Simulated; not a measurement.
## TiS2 (model cell, started as fluorite): relaxing the cell for a phonon run

Aim: bring TiS2 (model cell, started as fluorite) to small forces and stress, as phonons need.

Program: an electronic-structure code. Level of theory: DFT PBE, scalar-relativistic, plane waves, PAW. Results are calculated unless marked as measured.

The structure was built from a prototype and need not be the compound's stable phase.

### Step 1. Set-up

The structure is cubic, space group Fm-3m (No. 225). The conventional cell has a = 5.816 Å, b = 5.816 Å, c = 5.816 Å, α = 90.00°, β = 90.00°, γ = 90.00°. Nearest to Ti lie 8 S at 2.52 Å. Nearest to S lie 4 Ti at 2.52 Å. Farther neighbours and most contacts between anions are not listed.

As a file:

```cif
data_structure
_symmetry_space_group_name_H-M 'Fm-3m'
_symmetry_Int_Tables_number 225
_cell_length_a 5.8159
_cell_length_b 5.8159
_cell_length_c 5.8159
_cell_angle_alpha 90.000
_cell_angle_beta 90.000
_cell_angle_gamma 90.000
_cell_volume 196.72
loop_
_atom_site_label
_atom_site_type_symbol
_atom_site_symmetry_multiplicity
_atom_site_Wyckoff_symbol
_atom_site_fract_x
_atom_site_fract_y
_atom_site_fract_z
_atom_site_occupancy
Ti1 Ti 4 a 0.00000 0.00000 0.00000 1
S1 S 8 c 0.25000 0.75000 0.75000 1
```

### Step 2. Probe on a coarse mesh

First a cheap look: the gap decides the mesh and the occupations, the pressure tells how far the cell has to move.

input.yaml

```yaml
crystal:
  lattice:
    - [0.0, 2.90794, 2.90794]
    - [2.90794, 0.0, 2.90794]
    - [2.90794, 2.90794, 0.0]
  atoms:
    - { symbol: Ti, position: [0.0, 0.0, 0.0] }
    - { symbol: S, position: [0.25, 0.25, 0.25] }
    - { symbol: S, position: [0.75, 0.75, 0.75] }
kpoints:
  mp_grid: { grid: [6, 6, 6] }
hamiltonian:
  xc: pbe
scf:
  occupations: { method: gaussian, width: 0.1 }
output:
  forces: true
  stress: true
  eigenvalues: true
```

Started as:

```
dft run input.yaml --threads 4 --pin off --max-ram 7168MiB --backend cpu --events-out ev --progress --plain --runs-dir out
```

Numbers of over 12 decimals in the logs are rounded to 6 here.

Log:

```text
Engine: dft, aarch64-unknown-linux-gnu
Pseudopotentials: kind: paw
Pseudopotential: Ti, paw, valence charge 12, recommended cutoff 420 eV (normal), Ti.paw
Pseudopotential: S, paw, valence charge 6, recommended cutoff 420 eV (normal), S.paw
Functional definition: PBE
  parameter kappa = 0.804
  parameter beta = 0.066725
  exchange = pbe_x(kappa = kappa, mu = beta*pi^2/3)
[...]
--- Band table (eV; the first three rows and the last of 16) ---
  k-point 0: bands = [... 8 lower, 5.3329, 10.4055, 10.4055, 10.4055, 10.6093, 10.6093, 14.2199, 14.2199]
  k-point 1: bands = [... 8 lower, 6.0366, 9.2436, 9.2436, 9.5516, 11.4176, 11.4176, 13.0190, 13.8679]
  k-point 2: bands = [... 8 lower, 7.1482, 8.1772, 8.2318, 8.2318, 11.2749, 11.2749, 12.3566, 13.9665]
  k-point 15: bands = [... 8 lower, 6.4372, 8.2182, 9.1429, 11.1748, 11.5390, 11.7798, 12.5842, 13.0922]
[key lines of the parts left out:]
SCF converged after 6 iterations
Free energy (F): -4306.235657 eV
Fermi energy:    10.916997 eV
P = ⅓ Tr σ = 11.6871 GPa (116.871 kbar)
```

Elapsed: 0.93 s, on 4 threads of Arm Neoverse V1, shared host; peak memory 0.31 GiB; 1.6 s of CPU time.

Numbers from this step:

```yaml
pressure: 11.69 GPa
volume_per_atom: 16.39 Å³
gap_on_the_k_mesh: 0 eV
```

The coarse mesh shows no gap and a pressure of 11.7 GPa.

### Step 3. Coarse relaxation

A rough relaxation comes first, because large forces or stress need no tight tolerances yet.

Edit input.yaml of step 2 so:

```diff
@@ -19 +19,6 @@
   eigenvalues: true
+relax:
+  adjacent_minimum: "off"
+  f_tol: 0.05
+  max_steps: 80
+  cell: { stress_tol: 0.5 }
```

Log:

```text
[...]
Crystal: 3 atoms, lattice volume = 49.180 Å³
Basis set: ecut = 420 eV, 941 PW (Γ), exchange–correlation on 60×60×60 points (8 copies of the dense FFT grid, shifted against one another)
Bands: 16, of which v1, the nominal top of the filled ones, is band 12 counted from 1 (11 counted from 0)
Symmetry: 48 space group operations
[...]
k-points: 16 of 216
[...]
--- Relaxed structure (2 steps of the walk, 2 accepted, 1 SCFs on fresh bases) ---
  F+E_penalty+E_count = -4306.40104613 eV   max|allowed force component| = 1.820e-16 eV/Å   (the final SCF, on the basis selected at the relaxed cell)
  cell:  # Å, volume = 53.8616 Å³
    - [0, 2.997435, 2.997435]
    - [2.997435, 0, 2.997435]
    - [2.997435, 2.997435, 0]
  atoms:
    - { symbol: Ti, position: [0, 0, 0] }
    - { symbol: S, position: [0.25, 0.25, 0.25] }
    - { symbol: S, position: [0.75, 0.75, 0.75] }
[key lines of the parts left out:]
SCF converged after 6 iterations
Free energy (F): -4306.401046 eV
Fermi energy:    9.526030 eV
P = ⅓ Tr σ = 0.3913 GPa (3.913 kbar)
```

Elapsed: 1.1 s, on 4 threads; peak memory 0.33 GiB.

Step by step:

```
step  energy less that of the first step (eV)  largest force component (eV/Å)  pressure (GPa)  volume (Å³)
   1                                   0.0000                          0.0000           11.69        49.18
   2                                  -0.1649                          0.0000            0.37        53.86
  3*                                  -0.1654                          0.0000            0.39        53.86
```

Relaxation steps marked * repeat the geometry before them on a plane-wave basis chosen anew for their cell, so energy and pressure can jump there.

Forces are held to the 48 operations that the run works with; a distortion that breaks them can't arise in this run.

```
conventional cell, symmetrised  before  after  change
                         a (Å)   5.816  5.995  +3.1 %
                         b (Å)   5.816  5.995  +3.1 %
                         c (Å)   5.816  5.995  +3.1 %
              volume (Å³/atom)   16.39  17.95  +9.5 %
```

The relaxed structure:

```cif
data_structure
_symmetry_space_group_name_H-M 'P 1'
_symmetry_Int_Tables_number 1
_cell_length_a 4.2390
_cell_length_b 4.2390
_cell_length_c 4.2390
_cell_angle_alpha 60.000
_cell_angle_beta 60.000
_cell_angle_gamma 60.000
_cell_volume 53.86
loop_
_atom_site_label
_atom_site_type_symbol
_atom_site_fract_x
_atom_site_fract_y
_atom_site_fract_z
_atom_site_occupancy
Ti1 Ti 0.00000 0.00000 0.00000 1
S2 S 0.25000 0.25000 0.25000 1
S3 S 0.75000 0.75000 0.75000 1
```

Numbers from this step:

```yaml
pressure: 0.3913 GPa
volume_per_atom: 17.95 Å³
```

In this step the volume went from 16.39 to 17.95 Å³/atom.

### Step 4. Relaxation

Harmonic phonons are second derivatives at a point where the forces vanish, and they are wanted at zero stress, so atoms and cell are relaxed first.

input.yaml, the sections that differ from step 3:

```yaml
crystal:
  lattice:
    - [0.0, 2.9974346574, 2.9974346574]
    - [2.9974346574, 0.0, 2.9974346574]
    - [2.9974346574, 2.9974346574, 0.0]
  atoms:
    - { symbol: Ti, position: [0.0, 0.0, 0.0] }
    - { symbol: S, position: [0.25, 0.25, 0.25] }
    - { symbol: S, position: [0.75, 0.75, 0.75] }
kpoints:
  mp_grid: { grid: [10, 10, 10] }
relax:
  adjacent_minimum: "off"
  f_tol: 0.005
  max_steps: 80
  cell: { stress_tol: 0.05 }
# hamiltonian, scf, output: as in step 3
```

Log:

```text
[...]
Crystal: 3 atoms, lattice volume = 53.862 Å³
Basis set: ecut = 420 eV, 1067 PW (Γ), exchange–correlation on 60×60×60 points (8 copies of the dense FFT grid, shifted against one another)
Bands: 16, of which v1, the nominal top of the filled ones, is band 12 counted from 1 (11 counted from 0)
Symmetry: 48 space group operations
[...]
k-points: 47 of 1000
[...]
SCF iter   1: F=—  HF=-4306.391376 eV  |F-HF|=—  |Δ(HF+E_count)|=         —  Δρ=4.95e-3  dr2=7.41e-3  ethr=1.77e-3  ⟨swp⟩=5.0  Hψ=3915  notcnv=0
[...]
SCF iter   6: F=-4306.392714 eV  HF=-4306.392714 eV  |F-HF|=2.39e-8  |Δ(HF+E_count)|=   1.90e-8  Δρ=6.15e-6  dr2=2.82e-8  ethr=4.17e-10  ⟨swp⟩=5.0  Hψ=3188  notcnv=0
SCF 1 converged in 6 iterations: F = -4306.392714 eV  dr2 = 2.82e-8
[...]
relax step   1: F+E_penalty+E_count = -4306.39271388 eV  Δ(F+E_penalty+E_count) = +0.000e0 eV  max|allowed force component| = 4.934e-17 eV/Å  Δτ_max = 0.0000 Å  P = -0.083 GPa  Ω = 53.862 Å³  (6 SCF iters, dr2 threshold 1.00e-7 eV, accepted)
Crystal: 3 atoms, lattice volume = 53.810 Å³
[...]
SCF iter   5: F=-4306.392729 eV  HF=-4306.392729 eV  |F-HF|=1.16e-9  |Δ(HF+E_count)|=   7.34e-9  Δρ=1.18e-6  dr2=1.49e-9  ethr=7.25e-11  ⟨swp⟩=4.0  Hψ=2440  notcnv=0
SCF 2 converged in 5 iterations: F = -4306.392729 eV  dr2 = 1.49e-9
relax step   2: F+E_penalty+E_count = -4306.39272852 eV  Δ(F+E_penalty+E_count) = -1.465e-5 eV  max|allowed force component| = 1.789e-16 eV/Å  Δτ_max = 0.0000 Å  P = +0.012 GPa  Ω = 53.810 Å³  energy of the carried Pulay correction = +3.164e-6 eV  (5 SCF iters, dr2 threshold 1.74e-8 eV, accepted)
[...]
SCF iter   3: F=-4306.392726 eV  HF=-4306.392726 eV  |F-HF|=1.64e-11  |Δ(HF+E_count)|=  4.73e-11  Δρ=2.76e-7  dr2=1.47e-11  ethr=1.00e-12  ⟨swp⟩=5.4  Hψ=3956  notcnv=0
SCF 3 converged in 3 iterations: F = -4306.392726 eV  dr2 = 1.47e-11
relax step   3: F+E_penalty+E_count = -4306.39272591 eV  Δ(F+E_penalty+E_count) = +2.610e-6 eV  max|allowed force component| = 1.419e-16 eV/Å  Δτ_max = 0.0000 Å  P = +0.012 GPa  Ω = 53.810 Å³  stress off target by 1.21e-2 GPa  SCF on the basis re-selected at this cell (its energy is not comparable with the rows above)  (3 SCF iters)
basis re-selected at this cell: Δ(F+E_penalty+E_count) = +2.610e-6 eV, ΔP = +0.000 GPa vs the last step (what re-selecting the basis moved, of the pressure what is left beyond the Pulay correction that the steps carried, after the strain that the cell walked since its last selection, with what the two solves' SCF thresholds leave and, on support functions, any second-order correction that the steps lacked; it is no m [...]
SCF converged after 3 iterations
Free energy (F): -4306.392726 eV
[...]
Internal energy: -4306.373455 eV  (E = F + TS)
E sigma→0 (E₀):  -4306.383091 eV
Entropy (-TS):   -0.019271 eV (-6.424 meV/atom)
Fermi energy:    9.640652 eV
[...]
--- Stress (GPa, compression-positive) ---
        0.012134      -0.000000      -0.000000
       -0.000000       0.012134      -0.000000
       -0.000000      -0.000000       0.012134
  P = ⅓ Tr σ = 0.0121 GPa (0.121 kbar)
--- Band table (eV; the first three rows and the last of 47) ---
  k-point 0: bands = [... 8 lower, 4.4620, 8.9636, 8.9636, 8.9636, 9.3786, 9.3786, 12.4458, 12.4458]
  k-point 1: bands = [... 8 lower, 4.6810, 8.4576, 8.4576, 8.6308, 9.7731, 9.7731, 11.9921, 12.3111]
  k-point 2: bands = [... 8 lower, 5.2156, 7.8109, 7.8109, 7.8757, 10.0295, 10.0295, 11.3248, 12.1698]
  k-point 46: bands = [... 8 lower, 5.7231, 6.7405, 7.9153, 9.9006, 10.1467, 10.1574, 10.9743, 11.2651]
--- Relaxed structure (2 steps of the walk, 2 accepted, 1 SCFs on fresh bases) ---
[...]
cell:  # Å, volume = 53.8103 Å³
    - [0, 2.996483, 2.996483]
    - [2.996483, 0, 2.996483]
    - [2.996483, 2.996483, 0]
  atoms:
    - { symbol: Ti, position: [0, 0, 0] }
    - { symbol: S, position: [0.250000, 0.250000, 0.250000] }
    - { symbol: S, position: [0.75, 0.75, 0.75] }
```

It took 2.1 s on 4 threads; peak memory 0.38 GiB.

Little changed from the start: no atom moved by 0.005 Å and no cell edge by 0.1 %.

Numbers from this step:

* pressure: 0.01213 GPa
* volume per atom: 17.94 Å³

In this step the volume went from 17.95 to 17.94 Å³/atom.

### Step 5. Tight relaxation

Phonons need a cell at rest on their own settings, so the relaxation is repeated with tight tolerances on forces and stress, using the mesh and the filling of the phonon run that follows.

input.yaml

```yaml
crystal:
  lattice:
    - [0.0, 2.9964834032, 2.9964834032]
    - [2.9964834032, 0.0, 2.9964834032]
    - [2.9964834032, 2.9964834032, 0.0]
  atoms:
    - { symbol: Ti, position: [0.0, 0.0, 0.0] }
    - { symbol: S, position: [0.25, 0.25, 0.25] }
    - { symbol: S, position: [0.75, 0.75, 0.75] }
kpoints:
  mp_grid: { grid: [12, 12, 12] }
hamiltonian:
  xc: pbe
scf:
  occupations: { method: methfessel_paxton, width: 0.15 }
output:
  forces: true
  stress: true
  eigenvalues: true
relax:
  adjacent_minimum: "off"
  f_tol: 0.001
  max_steps: 60
  cell: { stress_tol: 0.01 }
```

Log:

```text
[...]
Crystal: 3 atoms, lattice volume = 53.810 Å³
Basis set: ecut = 420 eV, 1067 PW (Γ), exchange–correlation on 60×60×60 points (8 copies of the dense FFT grid, shifted against one another)
Bands: 16, of which v1, the nominal top of the filled ones, is band 12 counted from 1 (11 counted from 0)
Symmetry: 48 space group operations
[...]
k-points: 72 of 1728
[...]
k-point 71: bands = [... 8 lower, 6.2241, 6.2241, 7.9091, 9.9096, 10.1113, 10.1611, 11.0608, 11.0608]
--- Relaxed structure (3 steps of the walk, 3 accepted, 1 SCFs on fresh bases) ---
[...]
cell:  # Å, volume = 53.8506 Å³
    - [0, 2.997231, 2.997231]
    - [2.997231, 0, 2.997231]
    - [2.997231, 2.997231, 0]
  atoms:
    - { symbol: Ti, position: [0, 0, 0] }
    - { symbol: S, position: [0.250000, 0.250000, 0.250000] }
    - { symbol: S, position: [0.750000, 0.750000, 0.750000] }
[key lines of the parts left out:]
SCF converged after 6 iterations
Free energy (F): -4306.385136 eV
Fermi energy:    9.624429 eV
P = ⅓ Tr σ = -0.0000 GPa (-0.000 kbar)
```

Run time: 3.8 s. Hardware: 4 threads; peak memory 0.4 GiB; 14 s of CPU time.

Little changed from the start: no atom moved by 0.005 Å and no cell edge by 0.1 %.

This step gave:

| Item | Value |
| --- | --- |
| pressure | -5.75e-6 GPa |
| volume per atom | 17.95 Å³ |

The forces vanish by symmetry and the pressure is 0.000 GPa, within the tolerances set. The cell now holds 17.95 Å³/atom.

### Step 6. Summary of results

* space group after relaxation (within 0.01 Å): Fm-3m
* lattice constant a: 5.994 Å
* lattice constant b: 5.994 Å
* lattice constant c: 5.994 Å
* volume per atom: 18.0 Å³

The forces vanish by symmetry and the pressure is 0.000 GPa, within the tolerances set. The cell now holds 17.95 Å³/atom. The relaxation keeps the symmetry of its start, so it says nothing on stability against lower symmetry. The starting cell was built on a prototype and not taken from a measurement, so the phase need not exist.

[Logs are printed without paths, hosts, clocks, repeated set-up lines and the standing remarks that a program may print on its own settings, such as how far it seeks lower states.]

[Hosts, paths, dates, database ids (printed as entryN), source tags and the programs' standing remarks are cut or masked in the printed files.]
